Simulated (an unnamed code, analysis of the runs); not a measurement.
# Scatterers in a linear Ti chain, part 2 of 3

Aim: how strongly do single defects scatter electrons in this chain?

unnamed code; DFT RPBE, plane waves, PAW; relaxation of a chain's period (the session's first sound run).

So far, conductance of the junction (G₀): step 4 (transmission, defect abrupt collinear domain wall) 0.989.

In doubt: warnings of the run leave room for a lower electronic state (step 9), so energies may not be the lowest and differences between runs may mislead.

**6. Transmission, defect one atom moved sideways, not relaxed**

This step: DFT RPBE, plane waves, PAW; transmission of a junction in a chain (unnamed code).

The transmission is computed for this geometry in the same way.

The input, input.yaml:

```yaml
crystal:
  lattice:
    - [7.5, 0.0, 0.0]
    - [0.0, 7.5, 0.0]
    - [0.0, 0.0, 33.5102329896]
  atoms:
    - { symbol: Ti, position: [0.5, 0.5, 0.0], spin: 2.01 }
    - { symbol: Ti, position: [0.5, 0.5, 0.083333333], spin: 2.01 }
    - { symbol: Ti, position: [0.5, 0.5, 0.166666667], spin: 2.01 }
    - { symbol: Ti, position: [0.5, 0.5, 0.25], spin: 2.01 }
    - { symbol: Ti, position: [0.5, 0.5, 0.333333333], spin: 2.01 }
    - { symbol: Ti, position: [0.5, 0.5, 0.416666667], spin: 2.01 }
    - { symbol: Ti, position: [0.66, 0.5, 0.5], spin: 2.01 }
    - { symbol: Ti, position: [0.5, 0.5, 0.583333333], spin: 2.01 }
    - { symbol: Ti, position: [0.5, 0.5, 0.666666667], spin: 2.01 }
    - { symbol: Ti, position: [0.5, 0.5, 0.75], spin: 2.01 }
    - { symbol: Ti, position: [0.5, 0.5, 0.833333333], spin: 2.01 }
    - { symbol: Ti, position: [0.5, 0.5, 0.916666667], spin: 2.01 }
magnetization:
  spin_polarized: true
kpoints:
  mp_grid: { grid: [1, 1, 4] }
scf:
  occupations: { method: fermi_dirac, width: 0.05 }
hamiltonian:
  xc: rpbe
output:
  transmission:
    e_range: [-2, 2]
    de: 0.035
    kmesh: [1, 1]
    reduced_basis: true
    leads: [[11, 0]]
  dos: { projected: true, e_range: [-4, 3] }
  write_potential: true
  write_density: true
  volumetric_format: npy
```

Run with:

```
dft run input.yaml --threads 4 --pin off --max-ram 8192MiB --backend cpu --events-out ev --progress --plain --runs-dir out
```

It took 30 min on 4 threads of Arm Neoverse V1, shared host; peak memory 4.5 GiB.

This step gave:

```
energy at zero smearing                                       : -30008.2235 eV
total moment                                                  : 35.44 μB
absolute moment                                               : 35.44 μB
transmission at the energy nearest the Fermi level, spin up   : 2.215
transmission at the energy nearest the Fermi level, spin down : 0.9996
step of the lead's Hamiltonian                                : 10.8 meV
conductance of the junction                                   : 1.605 G₀
```

Table of transmission by energy, zero at the Fermi level:

```
energy (eV)  spin up  spin down
     -2.000    0.989          0
     -1.790    0.998          0
     -1.615    1.000      0.438
     -1.405    0.999      0.881
     -1.195    0.994      0.987
     -0.985     1.10      0.998
     -0.810     1.37      0.980
     -0.600     2.39      0.967
     -0.460     3.30      0.974
     -0.390     2.53      0.980
     -0.320     2.86      0.987
     -0.215     1.94      0.995
     -0.005     2.22      1.000
      0.205     2.18      0.994
      0.415     2.27      0.990
      0.520     2.74      0.991
      0.590     1.34      0.992
      0.800     1.31       1.33
      1.010  0.00978       1.21
      1.185    0.949       2.58
      1.395    0.292       2.89
      1.430    0.237       3.98
      1.535     1.26       3.99
      1.570     1.29       3.10
      1.605     1.14       2.45
      1.815     1.21       2.51
```

Table of open channels of the lead by energy, zero at the Fermi level:

```csv
energy (eV),spin up,spin down
-2.00,1,0
-1.90,1,0
-1.79,1,0
-1.69,1,0
-1.58,1,1
-1.48,1,1
-1.37,1,1
-1.23,1,1
-1.12,3,1
-1.02,3,1
-0.92,3,1
-0.81,4,1
-0.70,4,1
-0.60,4,1
-0.49,5,1
-0.39,5,1
-0.28,5,1
-0.18,5,1
-0.07,5,1
-0.01,5,1
0.07,5,1
0.17,4,1
0.28,5,1
0.38,5,1
0.48,5,1
0.59,5,1
0.69,5,2
0.80,5,4
0.91,4,4
1.01,2,4
1.11,1,4
1.22,1,4
1.36,1,5
1.47,3,5
1.57,3,5
1.68,2,5
1.78,2,5
1.89,2,6
1.99,2,6
```

Projected DOS an atom over height of the atomic layer and energy from the Fermi level. Layers: Ti Ti Ti Ti Ti Ti Ti Ti Ti Ti Ti Ti (hydrogen named only where alone); broadened by a Gaussian of 0.15 eV, since few k-points sample the long cell.

Ten even steps from '0' (0.00 states/eV) to '9' (4.64 states/eV), each cell a mean:
```
555556765555
444345654344
888897579888
999998689999
333334543333
223223432232
655655655655
777768886777
444446664444
444454345444
333342124333
111111111111
111111111111
000000000000
000000000000
000000000000
000000000000
000010001000
001100000110
000000000000
000000000000
000000000000
```
Columns: height of the atomic layer (Å) from 0 to 30.7; rows upwards: energy from the Fermi level (eV) from -3.98 to 1.47.

Site moment by atom:

| atom | site moment (μB) |
| --- | --- |
| Ti1 | 2.03 |
| Ti2 | 2.03 |
| Ti3 | 2.03 |
| Ti4 | 2.03 |
| Ti5 | 2.02 |
| Ti6 | 2.02 |
| Ti7 | 2.16 |
| Ti8 | 2.02 |
| Ti9 | 2.02 |
| Ti10 | 2.03 |
| Ti11 | 2.03 |
| Ti12 | 2.03 |

The conductance is 1.61 G₀, with 5 spin-up and 1 spin-down channels open in the lead. The lead's Hamiltonian steps by 10.8 meV, which the program lets pass, though it counts in the error estimate.

**7. Conductance and thermopower from T(E)**

This step: Landauer integrals over the computed T(E), interpolated linearly between its energies (analysis of the runs above).

This step gave:

```
conductance at 300 K, interpolated from T(E) : 1.605 G₀
thermopower at 300 K                         : -0.04378 μV/K
Lorenz number over L0                        : 0.9939
spin polarisation of the transmission        : 37.80 %
```

T(E) held rigid; rough near sharp steps of T(E). Table of conductance at 300 K by shift of the leads' level:

```
shift of the leads' level (eV)  conductance at 300 K (G₀)
                         -1.65                      0.628
                         -1.55                      0.806
                         -1.40                      0.938
                         -1.30                      0.974
                         -1.20                      0.991
                         -1.10                       1.02
                         -0.95                       1.06
                         -0.85                       1.13
                         -0.75                       1.28
                         -0.65                       1.52
                         -0.50                       2.00
                         -0.40                       1.80
                         -0.30                       1.61
                         -0.15                       1.55
                         -0.05                       1.60
                          0.05                       1.60
                          0.15                       1.59
                          0.30                       1.59
                          0.40                       1.64
                          0.50                       1.70
                          0.65                       1.26
                          0.75                       1.29
                          0.85                       1.33
                          0.95                       1.22
                          1.10                       1.42
                          1.20                       1.78
                          1.30                       1.81
                          1.40                       1.81
                          1.55                       2.17
                          1.65                       1.72
```

T(E) held rigid; rough near sharp steps of T(E). Thermopower at 300 K against shift of the leads' level:

shift of the leads' level (eV), thermopower at 300 K (μV/K) and a bar from the least value:
```
     -1.6      -17.7 
     -1.4       -4.1 ###########
     -1.2       -1.3 ##############
     -1.0       -2.2 #############
     -0.8       -9.5 #######
     -0.6      -15.1 ##
     -0.4       14.2 ###########################
     -0.2       -2.0 #############
      0.0        0.0 ###############
      0.2        0.3 ###############
      0.4       -3.9 ############
      0.6       13.8 ##########################
      0.8       -2.4 #############
      1.0       10.8 ########################
      1.2       -8.9 #######
      1.4      -12.3 #####
      1.6       18.2 ##############################
```

The two levels move by half the bias each and T(E) is held rigid. Current from the zero-bias T(E) against bias:

```csv
bias (V),current from the zero-bias T(E) (μA)
0.000,0
0.100,12.4
0.200,24.8
0.300,37.1
0.400,49.1
0.500,61.1
0.600,73.3
0.700,85.8
0.800,98.8
0.900,113
1.000,127
1.100,141
1.200,153
1.300,164
1.400,175
1.500,185
1.600,195
1.700,204
1.800,214
1.900,223
2.000,231
```

The thermopower is -0.0438 μV/K. The Lorenz ratio is 0.99, where the Wiedemann-Franz law gives 1. Moving the level by up to 0.1 eV either way gives -2.3 to 0.42 μV/K.

**8. Relaxation of the scattering region**

This step: DFT RPBE, plane waves, PAW; relaxation of a junction in a chain, ends held (unnamed code).

System of this step: linear Ti chain, one Ti replaced by Fe. The cell holds 12 atoms: 11 Ti and 1 Fe. Its edges and angles: a = 7.500 Å, b = 7.500 Å, c = 33.006 Å, α = 90.0°, β = 90.0°, γ = 90.0°. Regions: held atoms, 7 atoms (7 Ti); free atoms, 5 atoms (4 Ti and 1 Fe). Vacuum lies along a and b. The structure's axis is c.

5 atoms at the defect are free to relax, while 7 stay where the perfect chain has them, so that the ends still repeat as a lead.

The input, input.yaml:

```yaml
crystal:
  lattice:
    - [7.5, 0.0, 0.0]
    - [0.0, 7.5, 0.0]
    - [0.0, 0.0, 33.0062329896]
  atoms:
    - { symbol: Ti, position: [0.5, 0.5, 0.0], spin: 2.01 }
    - { symbol: Ti, position: [0.5, 0.5, 0.08460582], spin: 2.01 }
    - { symbol: Ti, position: [0.5, 0.5, 0.169211641], spin: 2.01 }
    - { symbol: Ti, position: [0.5, 0.5, 0.253817461], spin: 2.01 }
    - { symbol: Ti, position: [0.5, 0.5, 0.338423281], spin: 2.01 }
    - { symbol: Ti, position: [0.5, 0.5, 0.423029101], spin: 2.01 }
    - { symbol: Fe, position: [0.5, 0.5, 0.5], spin: 3.0 }
    - { symbol: Ti, position: [0.5, 0.5, 0.576970899], spin: 2.01 }
    - { symbol: Ti, position: [0.5, 0.5, 0.661576719], spin: 2.01 }
    - { symbol: Ti, position: [0.5, 0.5, 0.746182539], spin: 2.01 }
    - { symbol: Ti, position: [0.5, 0.5, 0.830788359], spin: 2.01 }
    - { symbol: Ti, position: [0.5, 0.5, 0.91539418], spin: 2.01 }
magnetization:
  spin_polarized: true
kpoints:
  mp_grid: { grid: [1, 1, 2] }
scf:
  occupations: { method: fermi_dirac, width: 0.05 }
hamiltonian:
  xc: rpbe
relax:
  constraints: [{ sites: [0, 1, 2, 3, 9, 10, 11] }]
  f_tol: 0.03
  max_steps: 40
```

It took 3.5 min on 4 threads; peak memory 3.7 GiB.

Step by step:

| step | energy less that of the first step (eV) | largest force component (eV/Å) |
| --- | --- | --- |
| 1 | 0.0000 | 0.6390 |
| 2 | -0.0888 | 0.6081 |
| 3 | -0.3465 | 0.4341 |
| 4 | -0.5334 | 0.0720 |
| 5 | -0.5347 | 0.0388 |
| 6 | -0.5305 | 0.1630 |
| 7 | -0.5350 | 0.0043 |

Relaxation step 6 was tried and not accepted.

The run keeps the 16 symmetry operations that it works with, so distortions that break them were not tested.

The atoms that moved most (Å):

| atom | dx | dy | dz | length |
| --- | --- | --- | --- | --- |
| Ti6 | 0.000 | 0.000 | 0.459 | 0.459 |
| Ti8 | 0.000 | 0.000 | -0.459 | 0.459 |
| Ti5 | 0.000 | 0.000 | -0.231 | 0.231 |
| Ti9 | 0.000 | 0.000 | 0.231 | 0.231 |

Final coordinates:

```cif
data_structure
_symmetry_space_group_name_H-M 'P 1'
_symmetry_Int_Tables_number 1
_cell_length_a 7.5000
_cell_length_b 7.5000
_cell_length_c 33.0062
_cell_angle_alpha 90.000
_cell_angle_beta 90.000
_cell_angle_gamma 90.000
_cell_volume 1856.60
loop_
_atom_site_label
_atom_site_type_symbol
_atom_site_fract_x
_atom_site_fract_y
_atom_site_fract_z
_atom_site_occupancy
Ti1 Ti 0.50000 0.50000 0.00000 1
Ti2 Ti 0.50000 0.50000 0.08461 1
Ti3 Ti 0.50000 0.50000 0.16921 1
Ti4 Ti 0.50000 0.50000 0.25382 1
Ti5 Ti 0.50000 0.50000 0.33144 1
Ti6 Ti 0.50000 0.50000 0.43695 1
Fe7 Fe 0.50000 0.50000 0.50000 1
Ti8 Ti 0.50000 0.50000 0.56305 1
Ti9 Ti 0.50000 0.50000 0.66856 1
Ti10 Ti 0.50000 0.50000 0.74618 1
Ti11 Ti 0.50000 0.50000 0.83079 1
Ti12 Ti 0.50000 0.50000 0.91539 1
```

This step gave:

```yaml
energy_at_zero_smearing: -31990.8839 eV
total_moment: -29.06 μB
absolute_moment: 32.92 μB
```

Site moment by atom:

```
atom  site moment (μB)
 Ti1             -2.01
 Ti2             -2.03
 Ti3             -2.02
 Ti4             -1.87
 Ti5             -1.88
 Ti6             -1.29
 Fe7              1.81
 Ti8             -1.29
 Ti9             -1.88
Ti10             -1.87
Ti11             -2.02
Ti12             -2.03
```

The largest force component on a free atom ends at 0.004 eV/Å, under the limit of 0.03. Fe ends nearest to Ti at 2.08 Å and Ti at 2.08 Å; its sphere holds +1.81 μB. 2 atoms of the wire itself, hydrogen apart, moved by over 0.45 Å, up to 0.46 Å.

**9. Transmission between the leads, defect one Ti replaced by Fe**

This step: DFT RPBE, plane waves, PAW; transmission of a junction in a chain (unnamed code).

The input, input.yaml:

```yaml
crystal:
  lattice:
    - [7.5, 0.0, 0.0]
    - [0.0, 7.5, 0.0]
    - [0.0, 0.0, 33.0062329896]
  atoms:
    - { symbol: Ti, position: [0.5, 0.5, 0.0], spin: 2.01 }
    - { symbol: Ti, position: [0.5, 0.5, 0.08460582], spin: 2.01 }
    - { symbol: Ti, position: [0.5, 0.5, 0.169211641], spin: 2.01 }
    - { symbol: Ti, position: [0.5, 0.5, 0.253817461], spin: 2.01 }
    - { symbol: Ti, position: [0.5, 0.5, 0.3314361452], spin: -1.88 }
    - { symbol: Ti, position: [0.5, 0.5, 0.4369491299], spin: -1.29 }
    - { symbol: Fe, position: [0.5, 0.5, 0.5], spin: 1.81 }
    - { symbol: Ti, position: [0.5, 0.5, 0.5630508701], spin: -1.29 }
    - { symbol: Ti, position: [0.5, 0.5, 0.6685638548], spin: -1.88 }
    - { symbol: Ti, position: [0.5, 0.5, 0.746182539], spin: 2.01 }
    - { symbol: Ti, position: [0.5, 0.5, 0.830788359], spin: 2.01 }
    - { symbol: Ti, position: [0.5, 0.5, 0.91539418], spin: 2.01 }
magnetization:
  spin_polarized: true
kpoints:
  mp_grid: { grid: [1, 1, 4] }
scf:
  occupations: { method: fermi_dirac, width: 0.05 }
hamiltonian:
  xc: rpbe
output:
  transmission:
    e_range: [-2, 2]
    de: 0.035
    kmesh: [1, 1]
    reduced_basis: true
    leads: [[11, 0]]
  dos: { projected: true, e_range: [-4, 3] }
  write_potential: true
  write_density: true
  volumetric_format: npy
```

Wall time 10 min (4 threads); peak memory 5.1 GiB.

Numbers from this step:

| Quantity | Value |
| --- | --- |
| energy at zero smearing | -31990.8527 eV |
| total moment | -29.24 μB |
| absolute moment | 33.10 μB |
| transmission at the energy nearest the Fermi level, spin up | 0.4842 |
| transmission at the energy nearest the Fermi level, spin down | 0.9055 |
| channels at the energy nearest the Fermi level, spin up | 1 |
| channels at the energy nearest the Fermi level, spin down | 4 |
| step of the lead's Hamiltonian | 835.8 meV |
| conductance of the junction | 0.6818 G₀ |

The transmission by energy, zero at the Fermi level:

```
energy (eV)  spin up  spin down
     -2.000        0      0.168
     -1.895        0      0.169
     -1.790        0      0.178
     -1.685    0.351      0.190
     -1.615    0.633      0.175
     -1.510    0.523    0.00105
     -1.405    0.467      0.529
     -1.300    0.546      0.632
     -1.195    0.701      0.776
     -1.090    0.855      0.903
     -0.985    0.952      0.977
     -0.915    0.984       1.00
     -0.810    0.999      0.999
     -0.775    0.999      0.995
     -0.705    0.998      0.988
     -0.600    0.998       1.04
     -0.530    0.997       2.93
     -0.495    0.993       1.41
     -0.390    0.946      0.906
     -0.355    0.915       1.52
     -0.285    0.829      0.928
     -0.215    0.710      0.913
     -0.110        0      0.912
     -0.005    0.484      0.906
      0.100    0.428      0.910
      0.205    0.397      0.893
      0.310    0.391      0.971
      0.415    0.413       1.03
      0.485    0.454       1.01
      0.555    0.709      0.973
      0.590    0.274      0.957
      0.695    0.462      0.942
      0.800    0.505       1.03
      0.905     1.09       1.16
      0.940     2.43       1.13
      1.010    0.878      0.681
      1.115    0.728      0.312
      1.185    0.975      0.184
      1.255     1.29      0.108
      1.290     1.18     0.0812
      1.395    0.745     0.0261
      1.500    0.932      0.163
      1.605     1.22      0.505
      1.710     1.14       1.05
      1.815     1.80       1.66
      1.885     2.26       1.85
```

The open channels of the lead by energy, zero at the Fermi level:

| energy (eV) | spin up | spin down |
| --- | --- | --- |
| -2.000 | 0 | 1 |
| -1.895 | 0 | 1 |
| -1.790 | 0 | 1 |
| -1.685 | 1 | 1 |
| -1.615 | 1 | 1 |
| -1.510 | 1 | 1 |
| -1.405 | 1 | 1 |
| -1.300 | 1 | 1 |
| -1.195 | 1 | 1 |
| -1.090 | 1 | 3 |
| -0.985 | 1 | 3 |
| -0.915 | 1 | 3 |
| -0.810 | 1 | 4 |
| -0.705 | 1 | 4 |
| -0.600 | 1 | 4 |
| -0.495 | 1 | 4 |
| -0.390 | 1 | 2 |
| -0.285 | 1 | 6 |
| -0.215 | 1 | 4 |
| -0.110 | 0 | 4 |
| -0.005 | 1 | 4 |
| 0.100 | 1 | 3 |
| 0.205 | 1 | 4 |
| 0.310 | 1 | 4 |
| 0.415 | 1 | 4 |
| 0.485 | 1 | 4 |
| 0.590 | 1 | 4 |
| 0.695 | 2 | 6 |
| 0.800 | 4 | 4 |
| 0.905 | 4 | 3 |
| 1.010 | 4 | 1 |
| 1.115 | 4 | 1 |
| 1.185 | 4 | 1 |
| 1.290 | 4 | 1 |
| 1.395 | 2 | 1 |
| 1.500 | 6 | 3 |
| 1.605 | 6 | 3 |
| 1.710 | 4 | 2 |
| 1.815 | 4 | 2 |
| 1.885 | 4 | 2 |

Projected DOS an atom over height of the atomic layer and energy from the Fermi level. Layers: Ti Ti Ti Ti Ti Ti Fe Ti Ti Ti Ti Ti (hydrogen named only where alone); broadened by a Gaussian of 0.15 eV, since few k-points sample the long cell.

Ten even steps from '0' (0.00 states/eV) to '9' (5.64 states/eV), each cell a mean:
```
445463036454
233123032133
642433033424
654973037945
322553035522
222123032122
354223232245
656455355465
433344044333
342331013324
322431013422
112431513421
101112821110
000002920000
000001510000
000000700000
000001710000
000001310000
000100000100
000000000000
000000000000
000000000000
```
Columns: height of the atomic layer (Å) from 0 to 30.2 (not evenly spaced); rows upwards: energy from the Fermi level (eV) from -3.98 to 1.47.

The conductance is 0.682 G₀, with 1 spin-up and 4 spin-down channels open in the lead. The lead's Hamiltonian steps by 835.8 meV, which the program calls too much for a lead. The largest term of the program's error estimate is 142 %.

**10. Conductance and thermopower from T(E)**

This step: Landauer integrals over the computed T(E), interpolated linearly between its energies (analysis of the runs above).

This step gave:

| Quantity | Value |
| --- | --- |
| conductance at 300 K, interpolated from T(E) | 0.6819 G₀ |
| thermopower at 300 K | -0.7516 μV/K |
| Lorenz number over L0 | 0.9500 |
| spin polarisation of the transmission | -30.50 % |

T(E) held rigid; rough near sharp steps of T(E). Conductance at 300 K against shift of the leads' level:

shift of the leads' level (eV), conductance at 300 K (G₀) and a bar from the least value:
```
    -1.65       0.32 
    -1.55       0.34 #
    -1.40       0.51 ######
    -1.30       0.60 ########
    -1.20       0.73 #############
    -1.10       0.86 #################
    -0.95       0.98 ####################
    -0.85       1.00 #####################
    -0.75       1.00 #####################
    -0.65       1.02 ######################
    -0.50       1.30 ##############################
    -0.40       0.96 ####################
    -0.30       0.92 ##################
    -0.15       0.60 #########
    -0.05       0.66 ##########
     0.05       0.67 ###########
     0.15       0.66 ##########
     0.30       0.67 ###########
     0.40       0.72 ############
     0.50       0.74 #############
     0.65       0.70 ############
     0.75       0.73 #############
     0.85       0.91 ##################
     0.95       1.20 ###########################
     1.10       0.55 #######
     1.20       0.61 #########
     1.30       0.58 ########
     1.40       0.47 #####
     1.55       0.66 ##########
     1.65       0.82 ###############
```

T(E) held rigid; rough near sharp steps of T(E). Table of thermopower at 300 K by shift of the leads' level:

```csv
shift of the leads' level (eV),thermopower at 300 K (μV/K)
-1.65,-33.6
-1.55,-5.62
-1.40,-9.30
-1.30,-14.3
-1.20,-14.0
-1.10,-9.57
-0.95,-3.05
-0.85,-0.526
-0.75,-0.175
-0.65,-8.26
-0.50,20.1
-0.40,0.662
-0.30,13.0
-0.15,20.5
-0.05,-10.1
0.05,1.59
0.15,1.76
0.30,-5.33
0.40,-2.64
0.50,-2.01
0.65,-1.24
0.75,-8.20
0.85,-26.1
0.95,15.5
1.10,10.1
1.20,-9.85
1.30,18.0
1.40,-4.05
1.55,-20.6
1.65,-25.3
```

The two levels move by half the bias each and T(E) is held rigid. Table of current from the zero-bias T(E) by bias:

| bias (V) | current from the zero-bias T(E) (μA) |
| --- | --- |
| 0.000 | 0 |
| 0.100 | 5.25 |
| 0.200 | 10.3 |
| 0.300 | 15.1 |
| 0.400 | 20.2 |
| 0.500 | 25.8 |
| 0.600 | 31.8 |
| 0.700 | 38.2 |
| 0.800 | 44.7 |
| 0.900 | 51.3 |
| 1.000 | 58.7 |
| 1.100 | 66.8 |
| 1.200 | 74.4 |
| 1.300 | 81.2 |
| 1.400 | 87.8 |
| 1.500 | 94.5 |
| 1.600 | 101 |
| 1.700 | 108 |
| 1.800 | 116 |
| 1.900 | 125 |
| 2.000 | 133 |

The thermopower is -0.752 μV/K. The Lorenz ratio is 0.95, where the Wiedemann-Franz law gives 1. Moving the level by up to 0.1 eV either way gives -10 to 1.6 μV/K.

(Continued in part 3 of 3.)

[Logs are printed without paths, hosts, clocks, repeated set-up lines and the standing remarks that a program may print on its own settings, such as how far it seeks lower states.]

[Hosts, paths, dates, database ids (printed as entryN), source tags and the programs' standing remarks are cut or masked in the printed files.]
